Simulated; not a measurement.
**Nb(110) / 2 layers W(110) / Nb(110): conductance against the functional**

A convergence study of Nb(110) / 2 layers W(110) / Nb(110) over the functional.

Main program and level: unnamed code; plane-wave DFT, LDA, PAW files; ballistic transport by layer matching (Landauer), zero bias, in the first sound run; inputs show where later runs differ.

## Step 1: The structure

The cell holds 10 atoms: 8 Nb and 2 W. Cell: a = 2.863 Å, b = 2.863 Å, c = 22.804 Å, α = 90.0°, β = 90.0°, γ = 109.5°. It derives from Nb and W. Regions: lead, 8 atoms (8 Nb); films, 2 atoms (2 W). The structure is stacked along c, and the current runs across the ab planes.

## Step 2: Rung 1

This rung of a ladder sets the functional to lda, with a cutoff of 420 eV. Energies from -0.27 to 0.27 eV in steps of 0.036 eV cover the slope of the Fermi function at 300 K, so the program can form a conductance.

The input, input.yaml:

```yaml
crystal:
  lattice:
    - [1.65315, -2.3379071506, 0.0]
    - [1.65315, 2.3379071506, 0.0]
    - [0.0, 0.0, 22.8040638575]
  atoms:
    - { symbol: Nb, position: [0.0, 0.0, 0.051260757] }
    - { symbol: Nb, position: [0.5, 0.5, 0.1537822709] }
    - { symbol: Nb, position: [0.0, 0.0, 0.2563037848] }
    - { symbol: Nb, position: [0.5, 0.5, 0.3588252988] }
    - { symbol: W, position: [0.0, 0.0, 0.4550430279] }
    - { symbol: W, position: [0.5, 0.5, 0.5449569721] }
    - { symbol: Nb, position: [0.0, 0.0, 0.6411747012] }
    - { symbol: Nb, position: [0.5, 0.5, 0.7436962152] }
    - { symbol: Nb, position: [0.0, 0.0, 0.8462177291] }
    - { symbol: Nb, position: [0.5, 0.5, 0.948739243] }
kpoints:
  mp_grid: { grid: [12, 12, 2] }
hamiltonian:
  xc: lda
scf:
  occupations: { method: fermi_dirac, width: 0.1 }
output:
  transmission:
    leads: [[0, 1]]
    kmesh: [18, 18]
    e_range: [-0.27, 0.27]
    de: 0.036
```

Run with:

```console
$ dft run input.yaml --threads 4 --pin off --max-ram 8192MiB --backend cpu --events-out ev --progress --plain --runs-dir out
```

Numbers of over 12 decimals in the logs are rounded to 6 here.

What it wrote:

```text
Engine: dft, aarch64-unknown-linux-gnu
Pseudopotentials: kind: paw
Pseudopotential: Nb, paw, valence charge 13, recommended cutoff 420 eV (normal), Nb.paw
Pseudopotential: W, paw, valence charge 14, recommended cutoff 420 eV (normal), W.paw
Functional definition: SPW92
  exchange = slater_x
  correlation = pw_c
Crystal: 10 atoms, lattice volume = 176.271 Å³
Basis set: ecut = 420 eV, 3459 PW (Γ)
Bands: 80, of which v1, the nominal top of the filled ones, is band 66 counted from 1 (65 counted from 0)
Symmetry: 8 space group operations
Space group: Cmme (ITA 67), of the structure as read, at distance tolerance 5.6e-5 Å
k-points: 86 of 288
Non-local potential: Nb, projectors of the file, l = 0: 3, l = 1: 2, l = 2: 2, l = 3: 1
Non-local potential: W, projectors of the file, l = 0: 3, l = 1: 2, l = 2: 2, l = 3: 1
PAW form: soft (Blöchl's): semilocal exchange-correlation on the pseudo side does not see the compensation charge
PAW frozen core: Nb, regenerated for the run's functional, and the local potential with it (the file was generated under x = pbe(κ = 0.804, μ = 0.219515), c = pbe(β = 0.066725))
PAW frozen core: W, regenerated for the run's functional, and the local potential with it (the file was generated under x = pbe(κ = 0.804, μ = 0.219515), c = pbe(β = 0.066725))
PAW one-centre angular grid: Nb, 590 points (default); XC on 64 Gauss nodes
PAW one-centre angular grid: W, 590 points (default); XC on 64 Gauss nodes
Initial density: superposition of atomic densities (neutral atoms: chi_scale 0, normalization atom), corrected by the library's trained network
Initial wavefunctions: pseudopotential atomic-orbital guess
Functional: x = slater, c = lda
SCF iter   1: F=—  HF=-55800.722015 eV  |F-HF|=—  |Δ(HF+E_count)|=         —  Δρ=1.51e-2  dr2=3.16e1  ethr=1.77e-3  ⟨swp⟩=5.0  Hψ=25779  notcnv=0  defer=1
preconditioner: auto → Kerker (q_TF=auto, 2.600 Å⁻¹)  [metal: Δε(μ)=0.007 eV  Ē_g=3.986 eV  σ=0.100 eV  W_gap=0.02  n_scr=54 (ndim 8)  ℏωp=20.2 eV  f_vac=0.000  D(μ)=10.45/eV (n_scr^D=116)]
SCF iter   2: F=—  HF=-55800.539783 eV  |F-HF|=—  |Δ(HF+E_count)|=   1.82e-1  Δρ=8.01e-3  dr2=9.72e0  ethr=1.77e-3  ⟨swp⟩=1.0  Hψ=7914  notcnv=0  defer=1
SCF iter   3: F=—  HF=-55800.454408 eV  |F-HF|=—  |Δ(HF+E_count)|=   8.54e-2  Δρ=1.29e-3  dr2=5.13e-2  ethr=1.77e-3  ⟨swp⟩=1.3  Hψ=7071  notcnv=0  defer=3
SCF iter   4: F=—  HF=-55800.452456 eV  |F-HF|=—  |Δ(HF+E_count)|=   1.95e-3  Δρ=2.50e-4  dr2=8.10e-4  ethr=3.88e-5  ⟨swp⟩=1.2  Hψ=7913  notcnv=0  defer=17
SCF iter   5: F=—  HF=-55800.452430 eV  |F-HF|=—  |Δ(HF+E_count)|=   2.59e-5  Δρ=5.91e-5  dr2=1.20e-5  ethr=6.14e-7  ⟨swp⟩=2.0  Hψ=8229  notcnv=0  defer=17
SCF iter   6: F=—  HF=-55800.452425 eV  |F-HF|=—  |Δ(HF+E_count)|=   5.54e-6  Δρ=1.34e-5  dr2=2.95e-7  ethr=9.10e-9  ⟨swp⟩=2.0  Hψ=10095  notcnv=0  defer=17
SCF iter   7: F=-55800.452425 eV  HF=-55800.452425 eV  |F-HF|=1.71e-8  |Δ(HF+E_count)|=   5.93e-8  Δρ=2.29e-6  dr2=2.07e-8  ethr=7.58e-11  ⟨swp⟩=7.9  Hψ=17979  notcnv=0
SCF 1 converged in 7 iterations: F = -55800.452425 eV  dr2 = 2.07e-8
  greatest PAW one-centre occupation: 1.000 electrons in one spin orbital (limit 2), on the W atom at site 5 (counted from 0), in its partial waves of l = 0
transmission: 355 of 3549 steps passed
transmission: 712 of 3549 steps passed
[...]
transmission: 3549 of 3549 steps passed
SCF converged after 7 iterations
Free energy (F): -55800.452425 eV
Harris-Foulkes:  -55800.452425 eV  (|F-HF|=1.71e-8)
Internal energy: -55800.088482 eV  (E = F + TS)
E sigma→0 (E₀):  -55800.270453 eV
Entropy (-TS):   -0.363942 eV (-36.394 meV/atom)
Fermi energy:    18.241404 eV
--- Per-component energies (eV) ---
  E_band       = -759.532039
  E_kinetic    = 4062.716866
  E_local      = -7606.859411  (includes V_loc(G=0)·N_el)
  E_nonlocal   = 1009.821798
  E_hartree    = 2551.181772
  E_xc         = -1925.032918
  E_vxc        = -2178.349796  (∫ρ·V_xc dr)
  E_paw        = -40340.713374  (= ΣΔE_a)
  E_vpaw       = -1149.222463  (= ΣTr[D̂ρ^β])
  E_aug_tail   = -0.000081  (compensation charges beyond the density's cutoff)
  E_ewald      = -13555.174996
  E_core_change = 3.971861  (= ΣΔE_core)
  E_smearing   = -0.363942  (= −TS)
  E_closure    = -0.000000  (closes the sum)
  Σ components = -55800.452425   (vs F -55800.452425, Δ=0.00e0)
--- Band table (eV; the first three rows and the last of 86) ---
  k-point 0: bands = [... 62 lower, 18.2152, 18.2989, 18.3117, 18.4803, 18.5477, 18.5508, 18.7448, 18.8176, ... 10 higher]
  k-point 1: bands = [... 62 lower, 18.3435, 18.4259, 18.4342, 18.5118, 18.5529, 18.6259, 18.6464, 18.8671, ... 10 higher]
  k-point 2: bands = [... 62 lower, 18.0578, 18.2392, 18.2554, 18.3985, 18.4065, 18.6780, 18.9561, 18.9913, ... 10 higher]
  k-point 85: bands = [... 62 lower, 18.8217, 18.8647, 19.5224, 19.7141, 19.7295, 19.9827, 20.1739, 20.1761, ... 10 higher]
--- Transmission ---
  basis      : 67 plane waves across, 39 finite elements along
  points     : 91, standing for a mesh of 18 x 18
  filling    : by the input's occupations and mesh, since the crystals that have channels conduct as metals do. If one of these is a semiconductor, that mesh has misplaced its level
  energies   : 16 from -0.270000 to 0.270000 eV about the Fermi level, 0.036000 eV apart; the leads are filled to 0.000000 eV, and channels, transmission and decay are at 0.018000 eV
  crystal 0  : Nb1, at the sites [0, 1], period 2.3379 Å, over 18.70 Å; its Hamiltonian steps by up to 4.4 meV
    offset         : up to 0.0000 Å between an atom of the period and one for which it stands
    filled         : 20.8 meV over the level at which it is neutral
    channels       : 1.768519e0 a spin
    conductance    : 1.8331e15 S/m² at 300 K; may be off by some 0.0 % by where its bands' edges are placed, 8.4 % from the k-mesh, 3.5 % from the distance to neutral
    slowest decay  : 0.0200 /Å at (0.2778, 0.1111)
  junction   : crystal 0 to crystal 0, 0.70 to 21.16 Å
    transmission   : 1.005078e0 a spin
    conductance    : 1.0272e15 S/m² at 300 K (9.4331e14 on every other point, 1.0265e15 on every other energy)
    error estimate : 0.1 % from the energy spacing and 0.0 % from band edges of the leads and from resonances (wavevectors taken as independent; lower de), 8.6 % from the k-mesh, 1.1 % from the steps of its leads' Hamiltonians or their offsets (lay more layers), 2.1 % from the distance to neutral
    resistance     : 4.2798e-4 Ω µm² beyond half of each lead's own
```

Elapsed: 84 s, on 4 threads of Arm Neoverse V1, shared host; peak memory 1.1 GiB.

Numbers from this step:

* free energy: -55800.4524 eV
* energy at zero smearing: -55800.2705 eV
* Fermi energy: 18.24 eV
* cell area: 7.730 Å²
* step of the lead's potential: 4.4 meV
* ballistic conductance of the lead: 1.83e15 S/m²
* estimated errors of the lead's conductance: 0, 8.4, 3.5 % (band edges, k-mesh, distance from neutral)
* lead conductance per cell: 1.829 G₀
* conductance of the junction: 1.03e15 S/m²
* junction conductance per cell: 1.025 G₀
* estimated errors of the junction's conductance: 0.1, 0, 8.6, 1.1, 2.1 % (energy step, band edges, k-mesh, leads' steps, distance from neutral)
* area resistance that the stack adds (contact term taken off, spin by spin): 0.4280 fΩ m²

Per spin. Transmission, zone mean against energy, zero at the Fermi level:

```tsv
energy (eV)	transmission, zone mean
-0.270	1.09
-0.234	1.13
-0.198	1.15
-0.162	1.14
-0.126	1.13
-0.090	1.12
-0.054	1.08
-0.018	1.05
0.018	1.01
0.054	0.967
0.090	0.935
0.126	0.904
0.162	0.874
0.198	0.855
0.234	0.822
0.270	0.794
```

Per spin. The open channels, zone mean, lead by energy, zero at the Fermi level:

```tsv
energy (eV)	open channels, zone mean, lead
-0.270	2.19
-0.234	2.24
-0.198	2.27
-0.162	2.22
-0.126	2.17
-0.090	2.14
-0.054	2.00
-0.018	1.87
0.018	1.77
0.054	1.68
0.090	1.66
0.126	1.53
0.162	1.47
0.198	1.45
0.234	1.40
0.270	1.36
```

Transmission over k1 and k2. At -0.0180 eV from the Fermi level (the log's summary may quote the solved energy on the other side of it).

Ten even steps from '_' (0.00) to '@' (2.38):
```
####**======__==**++****++::====**##
****++======__::--==++++========++**
++==========++__..____..============
========..--**________..============
--======--..##____..--------======::
--____++**####**====++%%++--======++
**==::______**@@@@##%%%%%%--....++**
****--..____==@@%%@@@@%%++--____++**
++++==____..==##@@%%@@##==..____==++
****++____--++%%@@@@%%@@==____..--**
****++....--%%%%%%##@@@@**______::==
--++======--++%%++====**####**++____
--::======--------..____##..--======
==============..________**--..======
++============..____..__++==========
****++========++++==--::__======++**
####**====::++****++**==__======**##
####**++==----****++****----==++**##
```
Columns: k1 (b1) from -0.5 to 0.444; rows upwards: k2 (b2) from -0.5 to 0.444.

The lead's potential steps by 4.4 meV from period to period, small in itself. The program estimates the junction's conductance to 8.6 % from the k-mesh, 2.1 % from the leads' distance from neutral and 1.1 % from their steps.

By hand: 1/G − 1/G_lead = 1/1.027 − 1/1.833 = 0.428 fΩ m² with G in 10¹⁵ S/m².

## Step 3: Rung 2

This rung of a ladder sets the functional to pbesol, with a cutoff of 420 eV.

This step: plane-wave DFT, PBEsol, PAW files; ballistic transport by layer matching (Landauer), zero bias.

input.yaml: that of step 2 with these lines changed.

```diff
@@ -19,3 +19,3 @@
 hamiltonian:
-  xc: lda
+  xc: pbesol
 scf:
```

What it wrote:

```text
[...]
Crystal: 10 atoms, lattice volume = 176.271 Å³
Basis set: ecut = 420 eV, 3459 PW (Γ)
Bands: 80, of which v1, the nominal top of the filled ones, is band 66 counted from 1 (65 counted from 0)
Symmetry: 8 space group operations
[...]
k-points: 86 of 288
[...]
--- Transmission ---
  basis      : 67 plane waves across, 39 finite elements along
  points     : 91, standing for a mesh of 18 x 18
[...]
filled         : 23.7 meV over the level at which it is neutral
    channels       : 1.682099e0 a spin
[...]
slowest decay  : 0.0209 /Å at (-0.4444, 0.1667)
  junction   : crystal 0 to crystal 0, 0.70 to 21.16 Å
    transmission   : 9.987737e-1 a spin
[...]
resistance     : 4.2817e-4 Ω µm² beyond half of each lead's own
[key lines of the parts left out:]
SCF converged after 7 iterations
Free energy (F): -56476.897423 eV
Fermi energy:    18.387128 eV
```

Wall time 86 s (4 threads); peak memory 1.1 GiB; 5.1 min of CPU time.

This step gave:

| Property | Result |
| --- | --- |
| free energy | -56476.8974 eV |
| energy at zero smearing | -56476.7152 eV |
| Fermi energy | 18.39 eV |
| step of the lead's potential | 3.9 meV |
| ballistic conductance of the lead | 1.81e15 S/m² |
| estimated errors of the lead's conductance | 0, 8.5, 4.3 % (band edges, k-mesh, distance from neutral) |
| lead conductance per cell | 1.809 G₀ |
| conductance of the junction | 1.02e15 S/m² |
| junction conductance per cell | 1.018 G₀ |
| estimated errors of the junction's conductance | 0.1, 0.1, 8.5, 1, 2.3 % (energy step, band edges, k-mesh, leads' steps, distance from neutral) |
| area resistance that the stack adds (contact term taken off, spin by spin) | 0.4282 fΩ m² |

The conductance of the junction is 1.0e15 S/m², 0.64 % under the 1.0e15 S/m² of the last finished run, within the error estimates, leads' steps apart, of 8.6 and 8.5 %.

## Step 4: Rung 3

This rung of a ladder sets the functional to pbe, with a cutoff of 420 eV.

This step: plane-wave DFT, PBE, PAW files; ballistic transport by layer matching (Landauer), zero bias.

input.yaml: that of step 3 with these lines changed.

```diff
@@ -19,3 +19,3 @@
 hamiltonian:
-  xc: pbesol
+  xc: pbe
 scf:
```

What it wrote:

```text
[...]
Crystal: 10 atoms, lattice volume = 176.271 Å³
Basis set: ecut = 420 eV, 3459 PW (Γ)
Bands: 80, of which v1, the nominal top of the filled ones, is band 66 counted from 1 (65 counted from 0)
Symmetry: 8 space group operations
[...]
k-points: 86 of 288
[...]
--- Transmission ---
  basis      : 67 plane waves across, 39 finite elements along
  points     : 91, standing for a mesh of 18 x 18
[...]
filled         : 23.5 meV over the level at which it is neutral
    channels       : 1.694444e0 a spin
[...]
slowest decay  : 0.0139 /Å at (-0.4444, 0.1667)
  junction   : crystal 0 to crystal 0, 0.70 to 21.16 Å
    transmission   : 9.950931e-1 a spin
[...]
resistance     : 4.3221e-4 Ω µm² beyond half of each lead's own
[key lines of the parts left out:]
SCF converged after 7 iterations
Free energy (F): -57188.128261 eV
Fermi energy:    18.534472 eV
```

It took 85 s on 4 threads; peak memory 1.1 GiB.

Numbers from this step:

| Quantity | Value |
| --- | --- |
| free energy | -57188.1283 eV |
| energy at zero smearing | -57187.9456 eV |
| Fermi energy | 18.53 eV |
| step of the lead's potential | 3.7 meV |
| ballistic conductance of the lead | 1.82e15 S/m² |
| estimated errors of the lead's conductance | 0, 8.6, 4.3 % (band edges, k-mesh, distance from neutral) |
| lead conductance per cell | 1.811 G₀ |
| junction conductance per cell | 1.015 G₀ |
| estimated errors of the junction's conductance | 0.1, 0.1, 8.5, 0.9, 2.3 % (energy step, band edges, k-mesh, leads' steps, distance from neutral) |
| area resistance that the stack adds (contact term taken off, spin by spin) | 0.4322 fΩ m² |

The conductance of the junction is 1.0e15 S/m², 0.33 % under the 1.0e15 S/m² of the last finished run, within the error estimates, leads' steps apart, of 8.5 and 8.5 %.

(Part 1 of 2 ends here.)

[Logs are printed without paths, hosts, clocks, repeated set-up lines and the standing remarks that a program may print on its own settings, such as how far it seeks lower states.]

[Hosts, paths, dates, database ids (printed as entryN), source tags and the programs' standing remarks are cut or masked in the printed files.]
